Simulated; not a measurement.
# Simulated STM of W(110)-(2x1)-Cl, hollow site

What would an STM show on W(110)-(2x1)-Cl, hollow site at several biases?

Calculated with an electronic-structure code; plane-wave DFT, PBE, built-in PAW, in the first sound run; inputs show where later runs differ.

## (1) Set-up

The cell holds 9 atoms: 8 W and 1 Cl. Cell: a = 5.473 Å, b = 2.737 Å, c = 25.926 Å, α = 90.0°, β = 90.0°, γ = 70.5°. Vacuum lies along c.

## (2) Relaxation

The structure is relaxed first, because levels and dipoles at a surface follow the positions of the outer atoms.

input.yaml reads:

```yaml
crystal:
  lattice:
    - [5.4732805519, 0.0, 0.0]
    - [0.9122134253, 2.5801291957, 0.0]
    - [0.0, 0.0, 25.9259188611]
  atoms:
    - { symbol: W, position: [0.0, 0.0, 0.3278572322] }
    - { symbol: W, position: [0.5, 0.0, 0.3278572322] }
    - { symbol: W, position: [0.25, 0.5, 0.4140434708] }
    - { symbol: W, position: [0.75, 0.5, 0.4140434708] }
    - { symbol: W, position: [0.0, 0.0, 0.5002297094] }
    - { symbol: W, position: [0.5, 0.0, 0.5002297094] }
    - { symbol: W, position: [0.25, 0.5, 0.586415948] }
    - { symbol: W, position: [0.75, 0.5, 0.586415948] }
    - { symbol: Cl, position: [0.42, 0.84, 0.6721427678] }
kpoints:
  mp_grid: { grid: [6, 11, 1] }
hamiltonian:
  xc: pbe
scf:
  occupations: { method: fermi_dirac, width: 0.1 }
  convergence: { dr2_threshold: 1.0e-08 }
efield:
  axis: 3
  dipole_correction: true
  ramp_position: 0.97
  ramp_width: 0.06
relax:
  f_tol: 0.015
  max_steps: 90
  constraints: [{ sites: [0, 1, 2, 3] }]
output:
  write_potential: true
  write_density: true
  volumetric_format: npy
```

The run is started by

```sh
$ dft run input.yaml --threads 4 --pin off --max-ram 6144MiB --backend cpu --events-out ev --progress --plain --runs-dir out
```

Numbers of over 12 decimals in the logs are rounded to 6 here.

What it wrote:

```text
Engine: dft, aarch64-unknown-linux-gnu
Pseudopotentials: kind: paw
Pseudopotential: W, paw, valence charge 14, recommended cutoff 420 eV (normal), W.paw
Pseudopotential: Cl, paw, valence charge 7, recommended cutoff 420 eV (normal), Cl.paw
Functional definition: PBE
  parameter kappa = 0.804
  parameter beta = 0.066725
  exchange = pbe_x(kappa = kappa, mu = beta*pi^2/3)
  correlation = pbe_c(beta = beta)
Crystal: 9 atoms, lattice volume = 366.120 Å³
Basis set: ecut = 420 eV, 7219 PW (Γ), exchange–correlation on 80×40×360 points (8 copies of the dense FFT grid, shifted against one another)
Bands: 72, of which v1, the nominal top of the filled ones, is band 60 counted from 1 (59 counted from 0)
Symmetry: 1 space group operations
Space group: P1 (ITA 1), of the structure as read, at distance tolerance 7.2e-5 Å
k-points: 34 of 66 (time reversal used)
Non-local potential: W, projectors of the file, l = 0: 3, l = 1: 2, l = 2: 2, l = 3: 1
Non-local potential: Cl, projectors of the file, l = 0: 2, l = 1: 2, l = 2: 2
PAW form: soft (Blöchl's): semilocal exchange-correlation on the pseudo side does not see the compensation charge
PAW one-centre angular grid: W, 590 points (default); XC on 64 Gauss nodes
PAW one-centre angular grid: Cl, 110 points (default); XC on 64 Gauss nodes
Initial density: superposition of atomic densities (neutral atoms: chi_scale 0, normalization atom), corrected by the library's trained network
Initial wavefunctions: pseudopotential atomic-orbital guess
Functional: x = pbe(κ = 0.804, μ = 0.219515), c = pbe(β = 0.066725)
SCF iter   1: F=—  HF=-84154.104668 eV  |F-HF|=—  |Δ(HF+E_count)|=         —  Δρ=8.30e-3  dr2=2.90e0  ethr=1.77e-3  p=-0.013 e·Å  D=-6.29e-3 V/Å  ΔV_dip=0.16 eV  dr2_dipole=1.27e-1  V_vac-E_F(+/−)=5.23/5.07 eV  ⟨swp⟩=9.1  Hψ=11886  notcnv=0
efield: sawtooth ramp at fractional position 0.9700 (set: `efield.ramp_position`, or a place that a band, a saddle search or an elastic batch's reference lends), width 0.0600; the density the first Hamiltonian is built on has a dipole p = -0.013 e·Å; the dipole correction subtracts the counter field D = -6.29e-3 V/Å, which shifts the + side's vacuum level by +0.16 eV against the − side's; the planar-averaged density in the ramp window peaks in size at 2.2e-5 e/Å³
preconditioner: auto → LDOS  [metal: Δε(μ)=0.043 eV  Ē_g=5.312 eV  σ=0.100 eV  W_gap=0.11  n_scr=48 (ndim 8)  ℏωp=14.4 eV  f_vac=0.542  D(μ)=5.69/eV (n_scr^D=30)  β→1.0]
SCF iter   2: F=—  HF=-84154.004422 eV  |F-HF|=—  |Δ(HF+E_count)|=   1.00e-1  Δρ=4.06e-3  dr2=4.71e-1  ethr=1.77e-3  p=-0.015 e·Å  D=-7.44e-3 V/Å  ΔV_dip=0.19 eV  dr2_dipole=1.87e-5  V_vac-E_F(+/−)=5.10/4.90 eV  ⟨swp⟩=2.8  Hψ=3225  notcnv=0
SCF iter   3: F=—  HF=-84153.980160 eV  |F-HF|=—  |Δ(HF+E_count)|=   2.43e-2  Δρ=5.01e-4  dr2=2.46e-3  ethr=3.96e-4  p=-0.021 e·Å  D=-1.02e-2 V/Å  ΔV_dip=0.27 eV  dr2_dipole=5.85e-6  V_vac-E_F(+/−)=5.17/4.90 eV  ⟨swp⟩=2.2  Hψ=3040  notcnv=0
SCF iter   4: F=—  HF=-84153.981069 eV  |F-HF|=—  |Δ(HF+E_count)|=   9.08e-4  Δρ=2.22e-4  dr2=6.11e-4  ethr=2.06e-6  p=-0.020 e·Å  D=-1.00e-2 V/Å  ΔV_dip=0.26 eV  dr2_dipole=2.36e-7  V_vac-E_F(+/−)=5.16/4.90 eV  ⟨swp⟩=3.4  Hψ=5191  notcnv=0
SCF iter   5: F=—  HF=-84153.981074 eV  |F-HF|=—  |Δ(HF+E_count)|=   5.61e-6  Δρ=7.99e-5  dr2=4.60e-5  ethr=5.14e-7  p=-0.021 e·Å  D=-1.02e-2 V/Å  ΔV_dip=0.26 eV  dr2_dipole=1.32e-6  V_vac-E_F(+/−)=5.16/4.89 eV  ⟨swp⟩=2.0  Hψ=3364  notcnv=0
SCF iter   6: F=—  HF=-84153.981059 eV  |F-HF|=—  |Δ(HF+E_count)|=   1.51e-5  Δρ=3.66e-5  dr2=1.92e-5  ethr=3.87e-8  p=-0.021 e·Å  D=-1.02e-2 V/Å  ΔV_dip=0.26 eV  dr2_dipole=1.20e-8  V_vac-E_F(+/−)=5.16/4.89 eV  ⟨swp⟩=3.4  Hψ=5113  notcnv=0
SCF iter   7: F=—  HF=-84153.981056 eV  |F-HF|=—  |Δ(HF+E_count)|=   3.11e-6  Δρ=1.00e-5  dr2=1.16e-6  ethr=1.61e-8  p=-0.021 e·Å  D=-1.02e-2 V/Å  ΔV_dip=0.27 eV  dr2_dipole=8.61e-10  V_vac-E_F(+/−)=5.16/4.89 eV  ⟨swp⟩=2.1  Hψ=3262  notcnv=0
SCF iter   8: F=—  HF=-84153.980768 eV  |F-HF|=—  |Δ(HF+E_count)|=   2.88e-4  Δρ=4.03e-6  dr2=1.47e-7  ethr=9.71e-10  p=-0.021 e·Å  D=-1.02e-2 V/Å  ΔV_dip=0.27 eV  dr2_dipole=3.00e-9  V_vac-E_F(+/−)=5.16/4.89 eV  ⟨swp⟩=2.8  Hψ=4740  notcnv=0
SCF iter   9: F=-84153.980768 eV  HF=-84153.980768 eV  |F-HF|=1.29e-8  |Δ(HF+E_count)|=   8.15e-9  Δρ=1.16e-6  dr2=7.47e-9  ethr=8.40e-12  p=-0.021 e·Å  D=-1.03e-2 V/Å  ΔV_dip=0.27 eV  dr2_dipole=2.42e-11  V_vac-E_F(+/−)=5.16/4.89 eV  ⟨swp⟩=9.4  Hψ=20605  notcnv=0
SCF 1 converged in 9 iterations: F = -84153.980768 eV  dr2 = 7.47e-9
  greatest PAW one-centre occupation: 1.000 electrons in one spin orbital (limit 2), on the W atom at site 0 (counted from 0), in its partial waves of l = 0
relax step   1: F+E_penalty+E_count = -84153.98076847 eV  Δ(F+E_penalty+E_count) = +0.000e0 eV  max|allowed force component| = 1.671e0 eV/Å  Δτ_max = 0.0000 Å  (9 SCF iters, accepted)
Initial density: handed on by an earlier stage of this run
Initial wavefunctions: those handed on with the density
iter 1 solved again at ethr=6.00e-4 eV; its pass at ethr=3.10e-3 eV (dr2=7.14e-1 eV) is discarded
SCF iter   1: F=—  HF=-84154.416396 eV  |F-HF|=—  |Δ(HF+E_count)|=         —  Δρ=8.35e-3  dr2=7.10e-1  ethr=6.00e-4  p=-0.021 e·Å  D=-1.03e-2 V/Å  ΔV_dip=0.27 eV  dr2_dipole=1.30e-1  V_vac-E_F(+/−)=5.13/4.86 eV  ⟨swp⟩=2.0  Hψ=9186  notcnv=0
efield: sawtooth ramp at fractional position 0.9700 (set: `efield.ramp_position`, or a place that a band, a saddle search or an elastic batch's reference lends), width 0.0600; the density the first Hamiltonian is built on has a dipole p = -0.021 e·Å; the dipole correction subtracts the counter field D = -1.03e-2 V/Å, which shifts the + side's vacuum level by +0.27 eV against the − side's; the planar-averaged density in the ramp window peaks in size at 1.9e-6 e/Å³
preconditioner: auto → LDOS  [metal: Δε(μ)=0.018 eV  Ē_g=5.413 eV  σ=0.100 eV  W_gap=0.05  n_scr=48 (ndim 8)  ℏωp=14.4 eV  f_vac=0.547  D(μ)=5.80/eV (n_scr^D=30)  β→1.0]
SCF iter   2: F=—  HF=-84154.324075 eV  |F-HF|=—  |Δ(HF+E_count)|=   9.23e-2  Δρ=4.17e-3  dr2=1.23e-1  ethr=5.97e-4  p=0.047 e·Å  D=2.30e-2 V/Å  ΔV_dip=-0.60 eV  dr2_dipole=4.91e-4  V_vac-E_F(+/−)=4.29/4.89 eV  ⟨swp⟩=3.4  Hψ=4292  notcnv=0
SCF iter   3: F=—  HF=-84154.300140 eV  |F-HF|=—  |Δ(HF+E_count)|=   2.39e-2  Δρ=1.66e-3  dr2=2.89e-2  ethr=1.04e-4  p=0.033 e·Å  D=1.61e-2 V/Å  ΔV_dip=-0.42 eV  dr2_dipole=6.84e-4  V_vac-E_F(+/−)=4.48/4.90 eV  ⟨swp⟩=3.0  Hψ=4491  notcnv=0
[...]
SCF iter   7: F=—  HF=-84154.335253 eV  |F-HF|=—  |Δ(HF+E_count)|=   2.81e-4  Δρ=4.63e-6  dr2=1.27e-7  ethr=1.87e-9  p=0.057 e·Å  D=2.81e-2 V/Å  ΔV_dip=-0.73 eV  dr2_dipole=9.35e-9  V_vac-E_F(+/−)=4.17/4.90 eV  ⟨swp⟩=2.7  Hψ=4236  notcnv=0
SCF iter   8: F=—  HF=-84154.335253 eV  |F-HF|=—  |Δ(HF+E_count)|=   1.10e-7  Δρ=1.70e-6  dr2=1.18e-8  ethr=8.40e-12  p=0.057 e·Å  D=2.81e-2 V/Å  ΔV_dip=-0.73 eV  dr2_dipole=1.59e-9  V_vac-E_F(+/−)=4.17/4.90 eV  ⟨swp⟩=12.4  Hψ=20398  notcnv=0
SCF iter   9: F=-84154.335253 eV  HF=-84154.335253 eV  |F-HF|=4.13e-9  |Δ(HF+E_count)|=   4.65e-8  Δρ=5.39e-7  dr2=1.81e-9  ethr=8.40e-12  p=0.057 e·Å  D=2.81e-2 V/Å  ΔV_dip=-0.73 eV  dr2_dipole=3.42e-11  V_vac-E_F(+/−)=4.17/4.90 eV  ⟨swp⟩=11.2  Hψ=17534  notcnv=0
SCF 3 converged in 9 iterations: F = -84154.335253 eV  dr2 = 1.81e-9
relax step   3: F+E_penalty+E_count = -84154.33525293 eV  Δ(F+E_penalty+E_count) = -4.040e-2 eV  max|allowed force component| = 3.948e-1 eV/Å  Δτ_max = 0.1540 Å  (9 SCF iters, accepted)
[...]
relax step   4: F+E_penalty+E_count = -84154.35036387 eV  Δ(F+E_penalty+E_count) = -1.511e-2 eV  max|allowed force component| = 1.987e-1 eV/Å  Δτ_max = 0.0662 Å  (9 SCF iters, accepted)
[...]
relax step   5: F+E_penalty+E_count = -84154.35002032 eV  Δ(F+E_penalty+E_count) = +3.436e-4 eV  max|allowed force component| = 1.380e-1 eV/Å  Δτ_max = 0.1035 Å  (8 SCF iters, rejected (line search))
[...]
relax step   6: F+E_penalty+E_count = -84154.35620079 eV  Δ(F+E_penalty+E_count) = -5.837e-3 eV  max|allowed force component| = 5.871e-2 eV/Å  Δτ_max = 0.0325 Å  (7 SCF iters, accepted)
SCF iter   1: F=—  HF=-84154.357481 eV  |F-HF|=—  |Δ(HF+E_count)|=         —  Δρ=5.00e-4  dr2=1.04e-3  ethr=9.00e-6  p=0.054 e·Å  D=2.67e-2 V/Å  ΔV_dip=-0.69 eV  dr2_dipole=1.37e-4  V_vac-E_F(+/−)=4.21/4.90 eV  ⟨swp⟩=2.9  Hψ=4314  notcnv=0
efield: sawtooth ramp at fractional position 0.9700 (set: `efield.ramp_position`, or a place that a band, a saddle search or an elastic batch's reference lends), width 0.0600; the density the first Hamiltonian is built on has a dipole p = 0.054 e·Å; the dipole correction subtracts the counter field D = 2.67e-2 V/Å, which shifts the + side's vacuum level by -0.69 eV against the − side's; the planar-averaged density in the ramp window peaks in size at 1.8e-6 e/Å³
preconditioner: auto → LDOS  [metal: Δε(μ)=0.005 eV  Ē_g=5.550 eV  σ=0.100 eV  W_gap=0.01  n_scr=48 (ndim 8)  ℏωp=14.4 eV  f_vac=0.549  D(μ)=5.64/eV (n_scr^D=30)  β→1.0]
SCF iter   2: F=—  HF=-84154.357332 eV  |F-HF|=—  |Δ(HF+E_count)|=   1.49e-4  Δρ=1.74e-4  dr2=2.43e-4  ethr=8.74e-7  p=0.055 e·Å  D=2.73e-2 V/Å  ΔV_dip=-0.71 eV  dr2_dipole=1.13e-6  V_vac-E_F(+/−)=4.19/4.90 eV  ⟨swp⟩=3.3  Hψ=5094  notcnv=0
SCF iter   3: F=—  HF=-84154.357301 eV  |F-HF|=—  |Δ(HF+E_count)|=   3.09e-5  Δρ=6.95e-5  dr2=5.43e-5  ethr=2.04e-7  p=0.055 e·Å  D=2.73e-2 V/Å  ΔV_dip=-0.71 eV  dr2_dipole=7.02e-7  V_vac-E_F(+/−)=4.19/4.90 eV  ⟨swp⟩=2.2  Hψ=4308  notcnv=0
SCF iter   4: F=—  HF=-84154.357277 eV  |F-HF|=—  |Δ(HF+E_count)|=   2.36e-5  Δρ=1.50e-5  dr2=2.04e-6  ethr=4.57e-8  p=0.055 e·Å  D=2.73e-2 V/Å  ΔV_dip=-0.71 eV  dr2_dipole=1.64e-7  V_vac-E_F(+/−)=4.19/4.90 eV  ⟨swp⟩=3.0  Hψ=4560  notcnv=0
SCF iter   5: F=—  HF=-84154.356995 eV  |F-HF|=—  |Δ(HF+E_count)|=   2.82e-4  Δρ=4.88e-6  dr2=2.08e-7  ethr=1.71e-9  p=0.055 e·Å  D=2.73e-2 V/Å  ΔV_dip=-0.71 eV  dr2_dipole=2.71e-8  V_vac-E_F(+/−)=4.19/4.90 eV  ⟨swp⟩=2.4  Hψ=4067  notcnv=0
SCF iter   6: F=—  HF=-84154.356995 eV  |F-HF|=—  |Δ(HF+E_count)|=   1.85e-7  Δρ=1.77e-6  dr2=2.99e-8  ethr=1.74e-10  p=0.055 e·Å  D=2.73e-2 V/Å  ΔV_dip=-0.71 eV  dr2_dipole=9.52e-10  V_vac-E_F(+/−)=4.19/4.90 eV  ⟨swp⟩=2.9  Hψ=4578  notcnv=0
SCF iter   7: F=-84154.356995 eV  HF=-84154.356995 eV  |F-HF|=5.47e-9  |Δ(HF+E_count)|=   1.52e-8  Δρ=4.04e-7  dr2=8.37e-10  ethr=8.40e-12  p=0.055 e·Å  D=2.73e-2 V/Å  ΔV_dip=-0.71 eV  dr2_dipole=7.71e-12  V_vac-E_F(+/−)=4.19/4.90 eV  ⟨swp⟩=11.7  Hψ=18565  notcnv=0
SCF 7 converged in 7 iterations: F = -84154.356995 eV  dr2 = 8.37e-10
relax step   7: F+E_penalty+E_count = -84154.35699494 eV  Δ(F+E_penalty+E_count) = -7.942e-4 eV  max|allowed force component| = 4.386e-3 eV/Å  Δτ_max = 0.0118 Å  (7 SCF iters, accepted)
NSCF: frozen V_eff on 34 k-points
the band table was solved once a step of the walk had ended and its energy, with any forces and stress, was formed, with the checks that follow a solve (11725 applications of the Hamiltonian). They found nothing against the state; the energy, forces and stress were not computed again (output.eigenvalues in the input reference)
SCF converged after 7 iterations
Free energy (F): -84154.356995 eV
Harris-Foulkes:  -84154.356995 eV  (|F-HF|=5.47e-9)
Internal energy: -84154.172210 eV  (E = F + TS)
E sigma→0 (E₀):  -84154.264602 eV
Entropy (-TS):   -0.184785 eV (-20.532 meV/atom)
Fermi energy:    5.549223 eV
Dipole field:    D = 0.027335 V/Å  (p = 0.055307 e·Å, saw-weighted, corrected)
Work function:   Φ+ = 4.1894 eV   Φ− = 4.8981 eV
Levels:          The Fermi level and band energies are counted from a zero that moves with the ramp; work functions are not
--- Per-component energies (eV) ---
  E_band       = -2574.324245
  E_kinetic    = 3753.677198
  E_local      = -161623.733722  (includes V_loc(G=0)·N_el)
  E_nonlocal   = 36.995142
  E_hartree    = 79138.867179
  E_xc         = -2236.938793
  E_vxc        = -2024.909550  (∫ρ·V_xc dr)
  E_paw        = -69159.345776  (= ΣΔE_a)
  E_vpaw       = -996.654200  (= ΣTr[D̂ρ^β])
  E_aug_tail   = -0.000379  (compensation charges beyond the density's cutoff)
  E_efield     = 0.000756  (sawtooth field / dipole correction)
  E_vefield    = 2.569229  (∫n·V_field dr)
  E_ewald      = 65936.306186
  E_smearing   = -0.184785  (= −TS)
  E_closure    = -0.000000  (closes the sum)
  Σ components = -84154.356995   (vs F -84154.356995, Δ=0.00e0)
--- Forces (eV/Å), atoms counted from 1 ---
  atom   1  W     -0.00858576     0.00515729     0.41122798
  atom   2  W     -0.01915158    -0.01628491     0.33476972
  atom   3  W      0.05542362     0.04619570    -0.36712480
  atom   4  W     -0.02429531    -0.03525739    -0.38199817
  atom   5  W     -0.00342010     0.00085699     0.00060384
  atom   6  W      0.00102996     0.00218718     0.00086571
  atom   7  W     -0.00272054     0.00165819    -0.00055577
  atom   8  W      0.00154385    -0.00438556     0.00322265
  atom   9  Cl     0.00018102    -0.00012972    -0.00101170
  max |Σ_I F_I| component: 5.16e-6 eV/Å
--- Band table (eV; the first three rows and the last of 34) ---
  k-point 0: bands = [... 56 lower, 4.4990, 4.9063, 5.4228, 6.0496, 6.3191, 6.3640, 7.2373, 7.3674, ... 8 higher]
  k-point 1: bands = [... 56 lower, 4.4836, 4.8834, 5.1979, 5.4926, 5.6758, 6.5063, 6.6880, 6.9268, ... 8 higher]
  k-point 2: bands = [... 56 lower, 4.2114, 4.4706, 4.5755, 5.1150, 5.5836, 6.0062, 6.1305, 6.8161, ... 8 higher]
  k-point 33: bands = [... 56 lower, 4.6348, 4.8053, 4.8787, 5.3829, 5.5965, 5.8978, 6.1017, 6.7466, ... 8 higher]
--- Relaxed structure (7 steps of the walk, 6 accepted, 0 SCFs on fresh bases) ---
  F+E_penalty+E_count = -84154.35699494 eV   max|allowed force component| = 4.386e-3 eV/Å
  atoms:
    - { symbol: W, position: [0.0, 0.0, 0.3278572322] }
    - { symbol: W, position: [0.5, 0.0, 0.3278572322] }
    - { symbol: W, position: [0.250000, 0.500000, 0.414043] }
    - { symbol: W, position: [0.750000, 0.500000, 0.414043] }
    - { symbol: W, position: [0.00176751, 0.00263193, 0.501010] }
    - { symbol: W, position: [0.499912, 0.00257073, 0.501963] }
    - { symbol: W, position: [0.245595, 0.491355, 0.587972] }
    - { symbol: W, position: [0.759528, 0.529778, 0.586215] }
    - { symbol: Cl, position: [0.444480, 0.807908, 0.660473] }
```

Elapsed: 4.9 min, on 4 threads of Arm Neoverse N1, shared host; peak memory 1.2 GiB; 19 min of CPU time.

This run has no spin polarisation although its electron count is odd.

Relaxation path:

| step | energy less that of the first step (eV) | largest force component (eV/Å) |
| --- | --- | --- |
| 1 | 0.0000 | 1.6706 |
| 2 | -0.3141 | 0.4878 |
| 3 | -0.3545 | 0.3948 |
| 4 | -0.3696 | 0.1987 |
| 5 | -0.3693 | 0.1380 |
| 6 | -0.3754 | 0.0587 |
| 7 | -0.3762 | 0.0044 |

Relaxation step 5 was tried and not accepted.

The atoms that moved most (Å):

```csv
atom,dx,dy,dz,length
Cl9,0.105,-0.083,-0.303,0.331
W8,0.079,0.077,-0.005,0.111
W7,-0.032,-0.022,0.040,0.056
W6,0.002,0.007,0.045,0.045
W5,0.012,0.007,0.020,0.025
```

Final coordinates:

```cif
data_structure
_symmetry_space_group_name_H-M 'P 1'
_symmetry_Int_Tables_number 1
_cell_length_a 5.4733
_cell_length_b 2.7366
_cell_length_c 25.9259
_cell_angle_alpha 90.000
_cell_angle_beta 90.000
_cell_angle_gamma 70.529
_cell_volume 366.12
loop_
_atom_site_label
_atom_site_type_symbol
_atom_site_fract_x
_atom_site_fract_y
_atom_site_fract_z
_atom_site_occupancy
W1 W 0.00000 0.00000 0.32786 1
W2 W 0.50000 0.00000 0.32786 1
W3 W 0.25000 0.50000 0.41404 1
W4 W 0.75000 0.50000 0.41404 1
W5 W 0.00177 0.00263 0.50101 1
W6 W 0.49991 0.00257 0.50196 1
W7 W 0.24559 0.49136 0.58797 1
W8 W 0.75953 0.52978 0.58622 1
Cl9 Cl 0.44448 0.80791 0.66047 1
```

Numbers from this step:

* energy at zero smearing: -84154.2646 eV
* work function, upper face: 4.189 eV
* work function, lower face: 4.898 eV
* dipole along the normal: 0.05531 e·Å
* step between the vacuum levels: -0.7087 eV

The relaxation took 7 steps and lowered the energy by 0.38 eV; the largest force on the free atoms ends at 0.0044 eV/Å.

The work function of the upper face is 4.19 eV.

(Part 1 of 3 ends here.)

[Logs are printed without paths, hosts, clocks, repeated set-up lines and the standing remarks that a program may print on its own settings, such as how far it seeks lower states.]

[Hosts, paths, dates, database ids (printed as entryN), source tags and the programs' standing remarks are cut or masked in the printed files.]
